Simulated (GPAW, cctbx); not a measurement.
# Si2Ni under hydrostatic strain (PBE): the 111 structure factor

Question: how do the X-ray and electron structure factors of 111 follow the lattice constant, and does the bonding part keep its size?

Si2Ni (Fm-3m, 12 atoms in the cube) is run at 7 fixed lattice constants; settings at the smallest: PBE, 600 eV, 10×10×10 k-points, Fermi–Dirac width 0.1 eV. All densities: GPAW, PBE, all-electron density rebuilt from PAW, static atoms, no spin–orbit coupling; “free” means superposed spherical PBE atoms. F and V are absolute values.

```
 a (Å)   d (Å)  F free (e)  F crystal (e)  ΔF (e)  V free (V)  V crystal (V)  Δρ at the bond midpoint (e/Å³)
5.2128  3.0096       93.36          94.66   +1.30       5.463          5.081                           +0.09
5.2942  3.0566       93.75          95.04   +1.29       5.267          4.893                           +0.09
5.3648  3.0974       94.08          95.36   +1.29       5.104          4.738                           +0.09
5.4300  3.1350       94.37          95.65   +1.28       4.959          4.600                           +0.08
5.5006  3.1758       94.69          95.95   +1.27       4.809          4.457                           +0.08
5.6472  3.2604       95.31          96.55   +1.24       4.515          4.180                           +0.07
```

**Problem.** Fit |V(111)| of the crystal against a and predict it at a = 5.5712 Å.

Take x = a − 5.4. Least squares by hand for |V| = A + B·x, n = 6: Σx = 0.04960, Σy = 27.9490, Σx² = 0.119605, Σxy = -0.0160. B = (nΣxy − ΣxΣy)/(nΣx² − (Σx)²) = -2.0722, A = (Σy − BΣx)/n = 4.6753. Residuals: +0.018, -0.002, -0.010, -0.013, -0.010, +0.017 V.

At x = 0.1712 the line gives 4.321 V.

A parabola through the same points has an x² coefficient of +0.6454 (r.m.s. residual 0.000, against 0.013 for the line) and gives 4.320 V.

The withheld run gives 4.321 V: the line misses by 0.000 and the parabola by -0.001 V, on a range of 0.901 V across the series. The line's close hit is chance: its residuals are curved and cross zero near this point. Its full row: a (Å) 5.5712, d (Å) 3.2165, F free (e) 94.99, F crystal (e) 96.25, ΔF (e) +1.25, V free (V) 4.664, V crystal (V) 4.321, Δρ at the bond midpoint (e/Å³) +0.07.

|V| falls by 0.113 V, or 2.4 %, for each per cent of expansion. The bonding part ΔF goes from +1.30 e at the smallest cell to +1.24 e at the largest, nearly constant. In V it is worth -7.0 to -7.4 %.

Wall times in the study that this comes from, which may hold more runs than are used here (Si2Ni), all on 1 thread of Intel Xeon at 2.80GHz (Skylake/Cascade Lake), shared host:

| program | run | level | atoms | k-mesh | cutoff | runs | wall time |
| --- | --- | --- | --- | --- | --- | --- | --- |
| GPAW | SCF and density | PBE | 3 | 10×10×10 | 600 eV | 3 | 51 to 53 s each |
| cctbx | structure factors | – | – | – | – | 7 | 0.4 to 1.2 s each |
| GPAW | SCF and density | PBE | 3 | 9×9×9 | 600 eV | 4 | 44 to 50 s each |

Each time is that of one step. Some steps read the files of earlier runs, which need not all be listed here.

[Logs are printed without paths, hosts, clocks, repeated set-up lines and the standing remarks that a program may print on its own settings, such as how far it seeks lower states.]
